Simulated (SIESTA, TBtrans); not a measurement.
**Transport through two K(110) faces with their outer planes 2.6 Å apart, first of a series**

Aim: the trend of the conductance over a series that starts from two K(110) faces with their outer planes 2.6 Å apart. The current runs along the third cell vector; the first and last atoms are layers of the leads.

Program: SIESTA 5.4.2 and TBtrans 5.4.2. Level of theory: PBEsol, numerical atomic orbitals (DZP), PseudoDojo norm-conserving files converted to PSML; Green functions with half-infinite leads, in the first sound run; inputs show where later runs differ. Results are calculated unless marked as measured.

**1. The starting structure**

The cell holds 8 atoms: 8 K. Cell: a = 5.280 Å, b = 4.573 Å, c = 28.735 Å, α = 90.0°, β = 90.0°, γ = 54.7°. Regions: left electrode layer, 2 atoms (2 K); scattering region, 4 atoms (4 K); right electrode layer, 2 atoms (2 K). The structure's axis is c.

As a file:

```xyz
8
Lattice="5.2800 0.0000 0.0000 2.6400 3.7335 0.0000 0.0000 0.0000 28.7347" Properties=species:S:1:pos:R:3 pbc="T T T"
K     0.0000    0.0000    1.8668
K     2.6400    0.0000    5.6003
K     0.0000    0.0000    9.3338
K     2.6400    0.0000   13.0673
K     0.0000    0.0000   15.6673
K     2.6400    0.0000   19.4009
K     0.0000    0.0000   23.1344
K     2.6400    0.0000   26.8679
```

**2. Bulk run of the lead**

The half-infinite leads enter through self-energies, which come from the Hamiltonian of one bulk principal layer. This run also gives the lead's Fermi level, to which the junction is matched.

File ELEC.fdf:

```
SystemLabel ELEC
NumberOfAtoms 2
NumberOfSpecies 1
%block ChemicalSpeciesLabel
  1 19 K
%endblock ChemicalSpeciesLabel
LatticeConstant 1.0 Ang
%block LatticeVectors
  5.280000 0.000000 0.000000
  2.640000 3.733524 0.000000
  0.000000 0.000000 7.467048
%endblock LatticeVectors
AtomicCoordinatesFormat Ang
%block AtomicCoordinatesAndAtomicSpecies
  0.000000 0.000000 1.866762 1
  2.640000 0.000000 5.600286 1
%endblock AtomicCoordinatesAndAtomicSpecies
XC.Functional GGA
XC.Authors PBEsol
PAO.BasisSize DZP
PAO.EnergyShift 0.01 Ry
PAO.SplitNorm 0.15
Mesh.Cutoff 300 Ry
ElectronicTemperature 300 K
Spin non-polarized
MaxSCFIterations 200
SCF.MustConverge true
SCF.DM.Tolerance 0.0001
SCF.H.Tolerance 0.001 eV
SCF.Mixer.Method Pulay
SCF.Mixer.Weight 0.05
SCF.Mixer.History 10
WriteMullikenPop 1
%block kgrid.MonkhorstPack
  6 0 0 0.0
  0 6 0 0.0
  0 0 14 0.0
%endblock kgrid.MonkhorstPack
Diag.ParallelOverK true
TS.HS.Save true
```

Command:

```console
> OMP_NUM_THREADS=1 mpirun -n 2 siesta ELEC.fdf > s0.lead.out
```

What it wrote:

```text
[set-up: chosen lines alone; mixer, timer, moment and ruler lines and repeats of a warning are left out throughout]
                           *  WELCOME TO SIESTA  *
reinit: Reading from file ELEC.fdf
reinit: System Label: ELEC
Semicore shell(s) with  8 electrons included in the valence for K
%block PAO.Basis                 # Define Basis set
# WARNING: This information might be incomplete!
K                     4                    # Species label, number of l-shells
 n=3   0   1                         # n, l, Nzeta
   3.483
   1.000
 n=4   0   2                         # n, l, Nzeta
  10.012      7.733
   1.000      1.000
 n=3   1   1                         # n, l, Nzeta
   4.057
   1.000
 n=4   1   1                         # n, l, Nzeta
  10.012
   1.000
%endblock PAO.Basis
siesta: System type = bulk
initatomlists: Number of atoms, orbitals, and projectors:      2    18    36
redata: Spin configuration                          = none
redata: Mesh Cutoff                                 =   300.0000 Ry
redata: Max. number of SCF Iter                     =      200
Total number of electrons:    18.000000
siesta: k-grid: Number of k-points = 276
Attempting to read DM from file... Failed...
InitMesh: MESH = 50 x 48 x 90 = 216000
InitMesh: Mesh cutoff (required, used) =   300.000   352.728 Ry
[...]
iscf     Eharris(eV)        E_KS(eV)     FreeEng(eV)     dDmax    Ef(eV) dHmax(eV)
   scf:    1    -1631.631015    -1631.013078    -1631.017421  0.588456 -2.640137  1.967006
   scf:    2    -1631.034907    -1631.024033    -1631.028376  0.005071 -2.646672  1.841041
   scf:    3    -1631.157411    -1631.097907    -1631.102258  0.069624 -2.738599  0.032560
   scf:    4    -1631.097933    -1631.097920    -1631.102271  0.000511 -2.739343  0.018735
   scf:    5    -1631.097935    -1631.097928    -1631.102280  0.000799 -2.742823  0.000622
mix: Pulay -- inversion failed, > SVD [rank/size] 2 / 4
   scf:    6    -1631.097928    -1631.097928    -1631.102280  0.000022 -2.742792  0.000011
SCF Convergence by DM+H criterion
max |DM_out - DM_in|         :     0.0000224800
max |H_out - H_in|      (eV) :     0.0000111334
SCF cycle converged after 6 iterations
[...]
siesta: E_KS(eV) =            -1631.0979
[...]
Max    0.000000    constrained
[...]
siesta: Final energy (eV):
siesta:  Band Struct. =    -367.003905
siesta:       Kinetic =     555.593868
siesta:       Hartree =     517.617487
siesta:         Edftu =       0.000000
siesta:       Eso     =       0.000000
siesta:    Ext. field =       0.000000
siesta:         Exch. =    -315.351569
siesta:         Corr. =     -26.289165
siesta:     Bulk bias =       0.000000
siesta:   Exch.-corr. =    -341.640734
siesta:  Ion-electron =   -1641.633484
siesta:       Ion-ion =    -721.035065
siesta:       Ekinion =       0.000000
siesta: D3 dispersion =       0.000000
siesta:         Total =   -1631.097928
siesta:         Fermi =      -2.742792
[...]
WARNING: BASIS_ENTHALPY and BASIS_HARRIS_ENTHALPY files are deprecated. They will be removed in future releases.
[...]
Mulliken Atomic Populations:
Atom #   charge [q] valence [e]  Species
     1     0.000000    9.000000  K
     2    -0.000000    9.000000  K
--------------------
 Total    -0.000000
[...]
Job completed
Job completed
```

It took 3.7 s on 2 MPI ranks of Arm Neoverse V2, shared host; peak memory 0.42 GiB.

This step gave:

* free energy: -1631.1023 eV
* Fermi energy: -2.743 eV
* orbitals: 18
* largest coupling past the next principal layer: 0 eV

SIESTA lists orbital radii in bohr. The longest on the lead's atoms, 10.01 bohr, is 5.30 Å, so two such orbitals overlap up to 10.60 Å; the nearest atoms of layers two apart are 11.51 Å apart. The projectors of the pseudopotentials let the Hamiltonian reach a little farther than the overlap.

The open system couples each principal layer to its neighbours alone. The stored Hamiltonian has no element past the next layer.

**3. The junction at zero bias, case gap 2.6 Å**

This step: PBEsol, numerical atomic orbitals (DZP), PseudoDojo norm-conserving files converted to PSML; periodic run of the junction (SIESTA 5.4.2).

The junction runs as a periodic cell, and its Hamiltonian is saved for the transmission.

File DEV.fdf:

```
SystemLabel DEV
NumberOfAtoms 8
NumberOfSpecies 1
%block ChemicalSpeciesLabel
  1 19 K
%endblock ChemicalSpeciesLabel
LatticeConstant 1.0 Ang
%block LatticeVectors
  5.280000 0.000000 0.000000
  2.640000 3.733524 0.000000
  0.000000 0.000000 28.734667
%endblock LatticeVectors
AtomicCoordinatesFormat Ang
%block AtomicCoordinatesAndAtomicSpecies
  0.000000 0.000000 1.866762 1
  2.640000 0.000000 5.600286 1
  0.000000 0.000000 9.333810 1
  2.640000 0.000000 13.067333 1
  0.000000 0.000000 15.667333 1
  2.640000 0.000000 19.400857 1
  0.000000 0.000000 23.134381 1
  2.640000 0.000000 26.867905 1
%endblock AtomicCoordinatesAndAtomicSpecies
XC.Functional GGA
XC.Authors PBEsol
PAO.BasisSize DZP
PAO.EnergyShift 0.01 Ry
PAO.SplitNorm 0.15
Mesh.Cutoff 300 Ry
ElectronicTemperature 300 K
Spin non-polarized
MaxSCFIterations 200
SCF.MustConverge true
SCF.DM.Tolerance 0.0001
SCF.H.Tolerance 0.001 eV
SCF.Mixer.Method Pulay
SCF.Mixer.Weight 0.05
SCF.Mixer.History 10
WriteMullikenPop 1
%block kgrid.MonkhorstPack
  6 0 0 0.0
  0 6 0 0.0
  0 0 2 0.0
%endblock kgrid.MonkhorstPack
%block TS.Elecs
  Left
  Right
%endblock TS.Elecs
%block TS.Elec.Left
  HS ELEC.TSHS
  chemical-potential Left
  semi-inf-direction -A3
  electrode-position 1
  bulk true
  Eta 0.0001 eV
  Out-of-core true
  tbt.Out-of-core false
%endblock TS.Elec.Left
%block TS.Elec.Right
  HS ELEC.TSHS
  chemical-potential Right
  semi-inf-direction +A3
  electrode-position end -1
  bulk true
  Eta 0.0001 eV
  Out-of-core true
  tbt.Out-of-core false
%endblock TS.Elec.Right
%block TS.ChemPots
  Left
  Right
%endblock TS.ChemPots
%block TS.ChemPot.Left
  mu V/2
  contour.eq
    begin
      C-Left
      T-Left
    end
%endblock TS.ChemPot.Left
%block TS.Contour.C-Left
  part circle
  from -60.0 eV + V/2 to -10 kT + V/2
  points 40
  method g-legendre
%endblock TS.Contour.C-Left
%block TS.Contour.T-Left
  part tail
  from prev to inf
  points 10
  method g-fermi
%endblock TS.Contour.T-Left
%block TS.ChemPot.Right
  mu -V/2
  contour.eq
    begin
      C-Right
      T-Right
    end
%endblock TS.ChemPot.Right
%block TS.Contour.C-Right
  part circle
  from -60.0 eV - V/2 to -10 kT - V/2
  points 40
  method g-legendre
%endblock TS.Contour.C-Right
%block TS.Contour.T-Right
  part tail
  from prev to inf
  points 10
  method g-fermi
%endblock TS.Contour.T-Right
TS.Elecs.Neglect.Principal true
TS.Contours.Eq.Pole 2.5 eV
%block TS.Contours.nEq
  neq
%endblock TS.Contours.nEq
%block TS.Contour.nEq.neq
  part line
  from -|V|/2 - 5 kT to |V|/2 + 5 kT
  delta 0.02 eV
  method mid-rule
%endblock TS.Contour.nEq.neq
Diag.ParallelOverK true
SaveElectrostaticPotential true
DM.UseSaveDM true
SolutionMethod diagon
TS.HS.Save true
```

Command:

```console
> OMP_NUM_THREADS=1 mpirun -n 2 siesta DEV.fdf > s0.scf0.out
```

What it wrote:

```text
[set-up: chosen lines alone; mixer, timer, moment and ruler lines and repeats of a warning are left out throughout]
                           *  WELCOME TO SIESTA  *
reinit: Reading from file DEV.fdf
reinit: System Label: DEV
Semicore shell(s) with  8 electrons included in the valence for K
# WARNING: This information might be incomplete!
siesta: System type = bulk
initatomlists: Number of atoms, orbitals, and projectors:      8    72   144
redata: Spin configuration                          = none
redata: Mesh Cutoff                                 =   300.0000 Ry
redata: Max. number of SCF Iter                     =      200
Total number of electrons:    72.000000
siesta: k-grid: Number of k-points = 46
Attempting to read DM from file... Failed...
InitMesh: MESH = 50 x 48 x 320 = 768000
InitMesh: Mesh cutoff (required, used) =   300.000   342.760 Ry
[...]
iscf     Eharris(eV)        E_KS(eV)     FreeEng(eV)     dDmax    Ef(eV) dHmax(eV)
   scf:    1    -6524.339170    -6523.719279    -6523.730317  0.600725 -2.649359  3.387455
   scf:    2    -6523.110012    -6523.681697    -6523.695046  0.034186 -2.674406  3.966011
   scf:    3    -6523.869232    -6523.879414    -6523.891230  0.022239 -2.668142  1.928209
   scf:    4    -6523.386249    -6523.838875    -6523.853230  0.071012 -2.765687  3.117827
   scf:    5    -6515.590300    -6521.839180    -6521.849739  0.083086 -2.726732  8.156604
   scf:    6    -6524.167184    -6523.127092    -6523.137181  0.019773 -2.733456  5.471097
   scf:    7    -6523.174232    -6523.150738    -6523.160842  0.000702 -2.732995  5.407954
   scf:    8    -6523.033420    -6524.024550    -6524.038180  0.057740 -2.770952  2.008342
   scf:    9    -6524.204268    -6524.132649    -6524.145650  0.008031 -2.770146  0.956795
   scf:   10    -6524.134408    -6524.162741    -6524.174870  0.010366 -2.765568  0.339225
   scf:   11    -6524.028277    -6524.110560    -6524.122124  0.007417 -2.760970  1.266227
   scf:   12    -6524.185352    -6524.158572    -6524.170582  0.006082 -2.764552  0.468239
   scf:   13    -6524.160428    -6524.165824    -6524.178240  0.004848 -2.768322  0.114813
   scf:   14    -6524.166199    -6524.166020    -6524.178421  0.000192 -2.768213  0.092909
   scf:   15    -6524.166621    -6524.166423    -6524.178762  0.000713 -2.767887  0.024176
   scf:   16    -6524.166431    -6524.166459    -6524.178770  0.000347 -2.767678  0.018965
   scf:   17    -6524.166459    -6524.166462    -6524.178782  0.000111 -2.767755  0.005122
   scf:   18    -6524.166455    -6524.166459    -6524.178783  0.000051 -2.767789  0.001178
   scf:   19    -6524.166461    -6524.166460    -6524.178783  0.000008 -2.767786  0.000272
SCF Convergence by DM+H criterion
max |DM_out - DM_in|         :     0.0000075824
max |H_out - H_in|      (eV) :     0.0002719307
SCF cycle converged after 19 iterations
[...]
siesta: E_KS(eV) =            -6524.1665
[...]
Max    0.498049    constrained
[...]
siesta: Final energy (eV):
siesta:  Band Struct. =   -1469.437672
siesta:       Kinetic =    2223.947258
siesta:       Hartree =    2121.062470
siesta:         Edftu =       0.000000
siesta:       Eso     =       0.000000
siesta:    Ext. field =       0.000000
siesta:         Exch. =   -1262.029528
siesta:         Corr. =    -105.274941
siesta:     Bulk bias =       0.000000
siesta:   Exch.-corr. =   -1367.304469
siesta:  Ion-electron =   -6669.726727
siesta:       Ion-ion =   -2832.144992
siesta:       Ekinion =       0.000000
siesta: D3 dispersion =       0.000000
siesta:         Total =   -6524.166460
siesta:         Fermi =      -2.767786
siesta: Atomic forces (eV/Ang):
siesta:      1   -0.000000   -0.000000   -0.001038
siesta:      2    0.000000    0.000000    0.003720
siesta:      3   -0.000000   -0.000000    0.035071
siesta:      4    0.000000   -0.000000   -0.498049
siesta:      5   -0.000000    0.000000    0.498049
siesta:      6    0.000000   -0.000000   -0.035071
siesta:      7    0.000000    0.000000   -0.003720
siesta:      8    0.000000   -0.000000    0.001039
siesta: ----------------------------------------
siesta:    Tot    0.000000   -0.000000   -0.000000
[...]
WARNING: BASIS_ENTHALPY and BASIS_HARRIS_ENTHALPY files are deprecated. They will be removed in future releases.
[...]
Mulliken Atomic Populations:
Atom #   charge [q] valence [e]  Species
     1    -0.000196    9.000196  K
     2     0.003349    8.996651  K
     3     0.007126    8.992874  K
     4    -0.010279    9.010279  K
     5    -0.010278    9.010278  K
     6     0.007126    8.992874  K
     7     0.003349    8.996651  K
     8    -0.000197    9.000197  K
--------------------
 Total     0.000000
[...]
Job completed
Job completed
```

Run time: 22 s. Hardware: 2 MPI ranks; peak memory 0.6 GiB.

This step gave:

* free energy: -6524.1788 eV
* Fermi energy: -2.768 eV
* orbitals: 72
* lead step: -0.006170 eV

This run is periodic; the leads' self-energies come in only at the next step. Counted from each run's Fermi level, the end layer's on-site energies lie 0.0062 eV from those of the bulk electrode, a small step on average.

[end of part 1 of 3]

[Logs are printed without paths, hosts, clocks, repeated set-up lines and the standing remarks that a program may print on its own settings, such as how far it seeks lower states.]

[Hosts, paths, dates, database ids (printed as entryN), source tags and the programs' standing remarks are cut or masked in the printed files.]

[The hand estimate by Mott's formula is printed only where it lies within 25 % of the full integral.]
